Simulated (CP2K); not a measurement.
# NEXAFS of 3-acetylpyridine from linear-response TDDFT, part 2 of 3

Wanted: line positions and strengths at the C K edge of 3-acetylpyridine.

CP2K 2026.2; core excitations of 3-acetylpyridine by linear-response TDDFT with core-valence separation.

So far. Step 2 (Geometry): The optimisation converged. Bond lengths (Å): C1–C2 1.517, C2–O3 1.231, C2–C4 1.500, C4–C5 1.402, C4–C9 1.408, C5–C6 1.394, C6–C7 1.397, C7–N8 1.347, N8–C9 1.342, C–H 1.089 to 1.100.

### 3. C K edge, PBEh(45%), aug-cc-pVDZ (continued)

Level of this step: core excitations by linear-response TDDFT with core-valence separation, all-electron GAPW, PBEh(45%) (CP2K).

270 basis functions. The leading line of an atom is its first one with 35 % of the strongest within 2.5 eV of its lowest line over the strength cut. The first lines with a strength over 0.0015, states within 0.01 eV together:

| atom | energy (eV) | states | strength, one atom |
| --- | --- | --- | --- |
| C1 (bonded to C and 3 H) | 283.98 | 1 | 0.0061 |
|  | 284.09 | 1 | 0.0042 |
|  | 284.70 | 1 | 0.0178 |
|  | 284.96 | 1 | 0.0200 |
|  | 285.58 | 1 | 0.0039 |
|  | 286.06 | 1 | 0.0061 |
|  | 286.32 | 1 | 0.0024 |
| C2 (bonded to 2 C and O) | 281.82 | 1 | 0.0637 |
|  | 286.23 | 1 | 0.0017 |
|  | 286.80 | 1 | 0.0087 |
|  | 288.03 | 1 | 0.0017 |
|  | 288.12 | 1 | 0.0021 |
|  | 288.77 | 1 | 0.0016 |
|  | 288.89 | 1 | 0.0034 |
| C4 (bonded to 3 C) | 281.17 | 1 | 0.0330 |
|  | 284.28 | 1 | 0.0208 |
|  | 286.48 | 1 | 0.0023 |
|  | 287.11 | 1 | 0.0022 |
|  | 287.56 | 1 | 0.0019 |
|  | 287.83 | 1 | 0.0064 |
|  | 287.97 | 1 | 0.0080 |
| C5 (bonded to 2 C and H) | 280.93 | 1 | 0.0543 |
|  | 284.88 | 1 | 0.0117 |
|  | 286.10 | 1 | 0.0027 |
|  | 286.13 | 1 | 0.0021 |
|  | 286.23 | 1 | 0.0025 |
|  | 286.92 | 1 | 0.0022 |
|  | 287.43 | 1 | 0.0062 |
| C6 (bonded to 2 C and H) | 281.45 | 1 | 0.0500 |
|  | 284.42 | 1 | 0.0118 |
|  | 285.39 | 1 | 0.0055 |
|  | 285.53 | 1 | 0.0020 |
|  | 285.80 | 1 | 0.0021 |
|  | 286.72 | 1 | 0.0017 |
|  | 286.84 | 1 | 0.0024 |
| C7 (bonded to C, N and H) | 281.40 | 1 | 0.0550 |
|  | 285.44 | 1 | 0.0114 |
|  | 286.11 | 1 | 0.0067 |
|  | 286.32 | 1 | 0.0032 |
|  | 286.94 | 1 | 0.0017 |
|  | 287.05 | 1 | 0.0021 |
|  | 288.11 | 1 | 0.0069 |

On this uncorrected scale the thresholds (GW2X ionisation energy less its shift, from the run below) lie at C1 286.3, C2 288.9, C4 286.8, C5 287.2, C6 286.7 and C7 287.5 eV; lines above them are discretised continuum.

Broadened with Gaussians of full width 0.5 eV, alike atoms added (oscillator strength per eV; rows of zeros left out):

| E (eV) | sum | C1 | C2 | C4 |
| --- | --- | --- | --- | --- |
| 280.25 | 0.001 | 0.000 | 0.000 | 0.000 |
| 280.50 | 0.014 | 0.000 | 0.000 | 0.000 |
| 280.75 | 0.081 | 0.000 | 0.000 | 0.009 |
| 281.00 | 0.169 | 0.000 | 0.000 | 0.044 |
| 281.25 | 0.235 | 0.000 | 0.003 | 0.058 |
| 281.50 | 0.243 | 0.000 | 0.038 | 0.019 |
| 281.75 | 0.176 | 0.000 | 0.112 | 0.002 |
| 282.00 | 0.090 | 0.000 | 0.084 | 0.000 |
| 282.25 | 0.016 | 0.000 | 0.016 | 0.000 |
| 282.50 | 0.001 | 0.000 | 0.001 | 0.000 |
| 283.00 | 0.001 | 0.000 | 0.000 | 0.000 |
| 283.25 | 0.002 | 0.000 | 0.000 | 0.000 |
| 283.50 | 0.003 | 0.001 | 0.000 | 0.000 |
| 283.75 | 0.011 | 0.009 | 0.000 | 0.002 |
| 284.00 | 0.039 | 0.019 | 0.000 | 0.016 |
| 284.25 | 0.070 | 0.015 | 0.000 | 0.038 |
| 284.50 | 0.075 | 0.027 | 0.000 | 0.023 |
| 284.75 | 0.085 | 0.056 | 0.000 | 0.004 |
| 285.00 | 0.075 | 0.050 | 0.000 | 0.001 |
| 285.25 | 0.051 | 0.021 | 0.000 | 0.001 |
| 285.50 | 0.049 | 0.013 | 0.000 | 0.000 |
| 285.75 | 0.035 | 0.011 | 0.000 | 0.002 |
| 286.00 | 0.048 | 0.014 | 0.002 | 0.004 |
| 286.25 | 0.056 | 0.017 | 0.004 | 0.005 |
| 286.50 | 0.051 | 0.020 | 0.008 | 0.007 |
| 286.75 | 0.064 | 0.024 | 0.016 | 0.006 |
| 287.00 | 0.066 | 0.023 | 0.011 | 0.007 |
| 287.25 | 0.079 | 0.040 | 0.002 | 0.009 |
| 287.50 | 0.091 | 0.052 | 0.000 | 0.012 |
| 287.75 | 0.087 | 0.037 | 0.002 | 0.024 |
| 288.00 | 0.087 | 0.024 | 0.007 | 0.031 |
| 288.25 | 0.073 | 0.015 | 0.007 | 0.027 |
| 288.50 | 0.074 | 0.012 | 0.006 | 0.031 |
| 288.75 | 0.083 | 0.007 | 0.010 | 0.025 |
| 289.00 | 0.084 | 0.004 | 0.010 | 0.018 |

### 4. GW2X correction, C K edge

Changed: GW2X switched on. The orbitals of the earlier run with this functional and basis are copied in, so most of the SCF is skipped.

Contents of run.inp:

```
&GLOBAL
  PROJECT mol
  RUN_TYPE ENERGY
  PRINT_LEVEL LOW
  PREFERRED_DIAG_LIBRARY SCALAPACK
&END GLOBAL
&FORCE_EVAL
  &DFT
    BASIS_SET_FILE_NAME EMSL_BASIS_SETS
    POTENTIAL_FILE_NAME POTENTIAL
    AUTO_BASIS RI_XAS MEDIUM
    CHARGE 0
    &MGRID
      CUTOFF 300
      REL_CUTOFF 50
      NGRIDS 5
    &END MGRID
    &QS
      METHOD GAPW
    &END QS
    &POISSON
      PERIODIC NONE
      PSOLVER WAVELET
    &END POISSON
    &SCF
      SCF_GUESS RESTART
      EPS_SCF 1.0E-07
      MAX_SCF 60
    &END SCF
    &XC
      &XC_FUNCTIONAL
        &HYB_GGA_XC_PBEH
          _BETA 0.45
        &END HYB_GGA_XC_PBEH
      &END XC_FUNCTIONAL
      &HF
        FRACTION 0.45
        &MEMORY
          MAX_MEMORY 4800
        &END MEMORY
      &END HF
    &END XC
    &XAS_TDP
      &DONOR_STATES
        DEFINE_EXCITED BY_INDEX
        ATOM_LIST 1 2 4 5 6 7
        STATE_TYPES 1s 1s 1s 1s 1s 1s
        N_SEARCH 9
        LOCALIZE
      &END DONOR_STATES
      TAMM_DANCOFF T
      N_EXCITED 30
      GRID C 150 200
      &KERNEL
        RI_REGION 3
        &XC_FUNCTIONAL
          &HYB_GGA_XC_PBEH
            _BETA 0.45
          &END HYB_GGA_XC_PBEH
        &END XC_FUNCTIONAL
        &EXACT_EXCHANGE
          FRACTION 0.45
        &END EXACT_EXCHANGE
      &END KERNEL
      &GW2X
      &END GW2X
    &END XAS_TDP
    &LOCALIZE
    &END LOCALIZE
  &END DFT
  &SUBSYS
    &CELL
      ABC 16 16 16
      PERIODIC NONE
    &END CELL
    &TOPOLOGY
      &CENTER_COORDINATES
      &END CENTER_COORDINATES
    &END TOPOLOGY
    &COORD
      C    -2.450183    0.315117    0.610025
      C    -1.586549   -0.471859   -0.357911
      O    -2.094321   -1.253222   -1.162383
      C    -0.099826   -0.277820   -0.310885
      C     0.529999    0.571099    0.610168
      C     1.919173    0.679933    0.589667
      C     2.633243   -0.062454   -0.354710
      N     2.057000   -0.882564   -1.254881
      C     0.718836   -0.976367   -1.219326
      H    -2.298245    1.397047    0.485288
      H    -2.193813    0.070389    1.651558
      H    -3.500682    0.069853    0.429124
      H    -0.051818    1.136721    1.337145
      H     2.445129    1.325678    1.291819
      H     3.723410   -0.001013   -0.397513
      H     0.248648   -1.640538   -1.947183
    &END COORD
    &KIND C
      BASIS_SET aug-cc-pVDZ
      POTENTIAL ALL
    &END KIND
    &KIND O
      BASIS_SET aug-cc-pVDZ
      POTENTIAL ALL
    &END KIND
    &KIND N
      BASIS_SET aug-cc-pVDZ
      POTENTIAL ALL
    &END KIND
    &KIND H
      BASIS_SET aug-cc-pVDZ
      POTENTIAL ALL
    &END KIND
  &END SUBSYS
&END FORCE_EVAL
```

On the command line:

```console
> OMP_NUM_THREADS=2 cp2k.psmp -i run.inp -o run.out
```

Numbers of over 12 decimals in the logs are rounded to 6 here.

The log of the run:

```text
 [... SCF ...]
 Total energy:                                              -400.542110
 [...]
  # Start of calculations for donor state of type 1s for atom   5 of kind C
    The following localized MO(s) have been associated with the donor state(s)
    based on the overlap with the components of a minimal STO basis:
                                             Spin   MO index     overlap(sum)
                                                1          6          0.97125
    The next best overlap for spin 1 is 0.00000 for MO with index    1
    Mulliken population analysis retricted to the associated MO(s) yields:
                                                  Spin  MO index     charge
                                                     1         6      0.969
    - GW2X correction for donor MO with spin  1 and MO index    6:
                             iteration                convergence (eV)
                                     1                       11.083833
                                     2                        2.141317
                                     3                        0.030641
                                     4                        0.000006
      Final GW2X shift for this donor MO (eV):   5.850495
    Calculations done:
    First singlet XAS excitation energy (eV):                286.780281
    Ionization potentials for XPS (GW2X):                    293.014288
  # Start of calculations for donor state of type 1s for atom   7 of kind C
    The following localized MO(s) have been associated with the donor state(s)
    based on the overlap with the components of a minimal STO basis:
                                             Spin   MO index     overlap(sum)
                                                1          4          0.98408
    The next best overlap for spin 1 is 0.00000 for MO with index    1
    Mulliken population analysis retricted to the associated MO(s) yields:
                                                  Spin  MO index     charge
                                                     1         4      0.983
    - GW2X correction for donor MO with spin  1 and MO index    4:
                             iteration                convergence (eV)
[...]
Final GW2X shift for this donor MO (eV):   5.757308
    Calculations done:
    First singlet XAS excitation energy (eV):                287.152906
    Ionization potentials for XPS (GW2X):                    293.249751
  # Computing the RI 3-center Exchange integrals for batch    2(/   3) of 2 atoms of kind: C
  # Start of calculations for donor state of type 1s for atom   4 of kind C
    The following localized MO(s) have been associated with the donor state(s)
    based on the overlap with the components of a minimal STO basis:
                                             Spin   MO index     overlap(sum)
[...]
The following localized MO(s) have been associated with the donor state(s)
    based on the overlap with the components of a minimal STO basis:
                                             Spin   MO index     overlap(sum)
[...]
The next best overlap for spin 1 is 0.00000 for MO with index    1
    Mulliken population analysis retricted to the associated MO(s) yields:
                                                  Spin  MO index     charge
[...]
- GW2X correction for donor MO with spin  1 and MO index    8:
                             iteration                convergence (eV)
[...]
Final GW2X shift for this donor MO (eV):   5.855850
    Calculations done:
    First singlet XAS excitation energy (eV):                287.309850
    Ionization potentials for XPS (GW2X):                    292.574781
  # Computing the RI 3-center Exchange integrals for batch    3(/   3) of 2 atoms of kind: C
  # Start of calculations for donor state of type 1s for atom   1 of kind C
    The following localized MO(s) have been associated with the donor state(s)
    based on the overlap with the components of a minimal STO basis:
                                             Spin   MO index     overlap(sum)
[...]
The next best overlap for spin 1 is 0.00000 for MO with index    1
    Mulliken population analysis retricted to the associated MO(s) yields:
                                                  Spin  MO index     charge
[...]
- GW2X correction for donor MO with spin  1 and MO index    9:
                             iteration                convergence (eV)
[...]
Final GW2X shift for this donor MO (eV):   6.390382
    Calculations done:
    First singlet XAS excitation energy (eV):                288.649537
    Ionization potentials for XPS (GW2X):                    292.695300
  # Start of calculations for donor state of type 1s for atom   2 of kind C
    The following localized MO(s) have been associated with the donor state(s)
    based on the overlap with the components of a minimal STO basis:
                                             Spin   MO index     overlap(sum)
                                                1          3          0.99008
    The next best overlap for spin 1 is 0.00000 for MO with index    1
    Mulliken population analysis retricted to the associated MO(s) yields:
                                                  Spin  MO index     charge
                                                     1         3      0.990
    - GW2X correction for donor MO with spin  1 and MO index    3:
                             iteration                convergence (eV)
[...]
3                        0.012561
                                     4                        0.000001
      Final GW2X shift for this donor MO (eV):   6.331491
    Calculations done:
    First singlet XAS excitation energy (eV):                288.154024
    Ionization potentials for XPS (GW2X):                    295.237204
  !===========================================================================!
  !     End of TDDFPT driven X-rays absorption spectroscopy calculations      !
  !===========================================================================!
 ENERGY| Total FORCE_EVAL ( QS ) energy [hartree]           -398.490496
```

Run time: 1.7 min. Hardware: 2 threads of Arm Neoverse V1, shared host; peak memory 5.1 GiB; 3.2 min of CPU time.

The closing ENERGY line (-398.490 Ha) differs from the SCF total energy (-400.542 Ha); it is printed after the GW2X step and isn't used here.

Against PBEh(45%) in aug-cc-pVDZ, the leading lines move by +6.39 eV (C1, to 291.09), +6.33 eV (C2, to 288.15), +5.48 eV (C4, to 286.65), +5.85 eV (C5, to 286.78), +5.86 eV (C6, to 287.31) and +5.75 eV (C7, to 287.15).

| atom | GW2X shift (eV) | core ionisation energy (eV) | leading line (eV) | term value (eV) |
| --- | --- | --- | --- | --- |
| C1 | 6.39 | 292.70 | 291.09 | 1.61 |
| C2 | 6.33 | 295.24 | 288.15 | 7.09 |
| C4 | 5.48 | 292.30 | 286.65 | 5.65 |
| C5 | 5.85 | 293.01 | 286.78 | 6.23 |
| C6 | 5.86 | 292.57 | 287.31 | 5.26 |
| C7 | 5.76 | 293.25 | 287.15 | 6.10 |

### 5. Another basis, C K edge

Changed: basis from aug-cc-pVDZ to aug-pc-1.

Contents of run.inp:

```
&GLOBAL
  PROJECT mol
  RUN_TYPE ENERGY
  PRINT_LEVEL LOW
  PREFERRED_DIAG_LIBRARY SCALAPACK
&END GLOBAL
&FORCE_EVAL
  &DFT
    BASIS_SET_FILE_NAME EMSL_BASIS_SETS
    POTENTIAL_FILE_NAME POTENTIAL
    AUTO_BASIS RI_XAS MEDIUM
    CHARGE 0
    &MGRID
      CUTOFF 300
      REL_CUTOFF 50
      NGRIDS 5
    &END MGRID
    &QS
      METHOD GAPW
    &END QS
    &POISSON
      PERIODIC NONE
      PSOLVER WAVELET
    &END POISSON
    &SCF
      SCF_GUESS ATOMIC
      EPS_SCF 1.0E-07
      MAX_SCF 60
    &END SCF
    &XC
      &XC_FUNCTIONAL
        &HYB_GGA_XC_PBEH
          _BETA 0.45
        &END HYB_GGA_XC_PBEH
      &END XC_FUNCTIONAL
      &HF
        FRACTION 0.45
        &MEMORY
          MAX_MEMORY 4800
        &END MEMORY
      &END HF
    &END XC
    &XAS_TDP
      &DONOR_STATES
        DEFINE_EXCITED BY_INDEX
        ATOM_LIST 1 2 4 5 6 7
        STATE_TYPES 1s 1s 1s 1s 1s 1s
        N_SEARCH 9
        LOCALIZE
      &END DONOR_STATES
      TAMM_DANCOFF T
      N_EXCITED 30
      GRID C 150 200
      &KERNEL
        RI_REGION 3
        &XC_FUNCTIONAL
          &HYB_GGA_XC_PBEH
            _BETA 0.45
          &END HYB_GGA_XC_PBEH
        &END XC_FUNCTIONAL
        &EXACT_EXCHANGE
          FRACTION 0.45
        &END EXACT_EXCHANGE
      &END KERNEL
    &END XAS_TDP
    &LOCALIZE
    &END LOCALIZE
  &END DFT
  &SUBSYS
    &CELL
      ABC 16 16 16
      PERIODIC NONE
    &END CELL
    &TOPOLOGY
      &CENTER_COORDINATES
      &END CENTER_COORDINATES
    &END TOPOLOGY
    &COORD
      C    -2.450183    0.315117    0.610025
      C    -1.586549   -0.471859   -0.357911
      O    -2.094321   -1.253222   -1.162383
      C    -0.099826   -0.277820   -0.310885
      C     0.529999    0.571099    0.610168
      C     1.919173    0.679933    0.589667
      C     2.633243   -0.062454   -0.354710
      N     2.057000   -0.882564   -1.254881
      C     0.718836   -0.976367   -1.219326
      H    -2.298245    1.397047    0.485288
      H    -2.193813    0.070389    1.651558
      H    -3.500682    0.069853    0.429124
      H    -0.051818    1.136721    1.337145
      H     2.445129    1.325678    1.291819
      H     3.723410   -0.001013   -0.397513
      H     0.248648   -1.640538   -1.947183
    &END COORD
    &KIND C
      BASIS_SET aug-pc-1
      POTENTIAL ALL
    &END KIND
    &KIND O
      BASIS_SET aug-pc-1
      POTENTIAL ALL
    &END KIND
    &KIND N
      BASIS_SET aug-pc-1
      POTENTIAL ALL
    &END KIND
    &KIND H
      BASIS_SET aug-pc-1
      POTENTIAL ALL
    &END KIND
  &END SUBSYS
&END FORCE_EVAL
```

The log of the run:

```text
 [... SCF ...]
 Total energy:                                              -400.429253
 [...]
  # Start of calculations for donor state of type 1s for atom   5 of kind C
    The following localized MO(s) have been associated with the donor state(s)
    based on the overlap with the components of a minimal STO basis:
                                             Spin   MO index     overlap(sum)
                                                1          6          0.98453
[...]
Mulliken population analysis retricted to the associated MO(s) yields:
                                                  Spin  MO index     charge
                                                     1         3      0.990
    Calculations done:
    First singlet XAS excitation energy (eV):                281.589512
  !===========================================================================!
  !     End of TDDFPT driven X-rays absorption spectroscopy calculations      !
  !===========================================================================!
 ENERGY| Total FORCE_EVAL ( QS ) energy [hartree]           -400.429253
```

The job ended after 4.6 min (2 threads; peak memory 4.7 GiB).

Against PBEh(45%) in aug-cc-pVDZ, the leading lines move by -0.25 eV (C1, to 284.45), -0.23 eV (C2, to 281.59), -0.22 eV (C4, to 280.95), -0.18 eV (C5, to 280.75), -0.22 eV (C6, to 281.23) and -0.26 eV (C7, to 281.14).

| atom | energy (eV) | states | strength, one atom |
| --- | --- | --- | --- |
| C1 (bonded to C and 3 H) | 283.72 | 1 | 0.0062 |
|  | 283.85 | 1 | 0.0044 |
|  | 284.45 | 1 | 0.0184 |
|  | 284.69 | 1 | 0.0197 |
| C2 (bonded to 2 C and O) | 281.59 | 1 | 0.0668 |
|  | 286.03 | 1 | 0.0019 |
|  | 286.58 | 1 | 0.0090 |
|  | 287.76 | 1 | 0.0016 |
| C4 (bonded to 3 C) | 280.95 | 1 | 0.0345 |
|  | 284.07 | 1 | 0.0217 |
|  | 286.18 | 1 | 0.0021 |
|  | 286.99 | 2 | 0.0021 |
| C5 (bonded to 2 C and H) | 280.75 | 1 | 0.0564 |
|  | 284.65 | 1 | 0.0115 |
|  | 285.86 | 1 | 0.0051 |
|  | 285.95 | 1 | 0.0023 |
| C6 (bonded to 2 C and H) | 281.23 | 1 | 0.0524 |
|  | 284.17 | 1 | 0.0118 |
|  | 285.16 | 1 | 0.0058 |
|  | 285.27 | 1 | 0.0020 |
| C7 (bonded to C, N and H) | 281.14 | 1 | 0.0576 |
|  | 285.19 | 1 | 0.0116 |
|  | 285.86 | 1 | 0.0071 |
|  | 286.05 | 1 | 0.0032 |

(Part 2 of 3 ends here.)

[Banner, clock and machine lines of the logs are left out without a mark of their own.]

[Logs are printed without paths, hosts, clocks, repeated set-up lines and the standing remarks that a program may print on its own settings, such as how far it seeks lower states.]

[Hosts, paths, dates, database ids (printed as entryN), source tags and the programs' standing remarks are cut or masked in the printed files.]
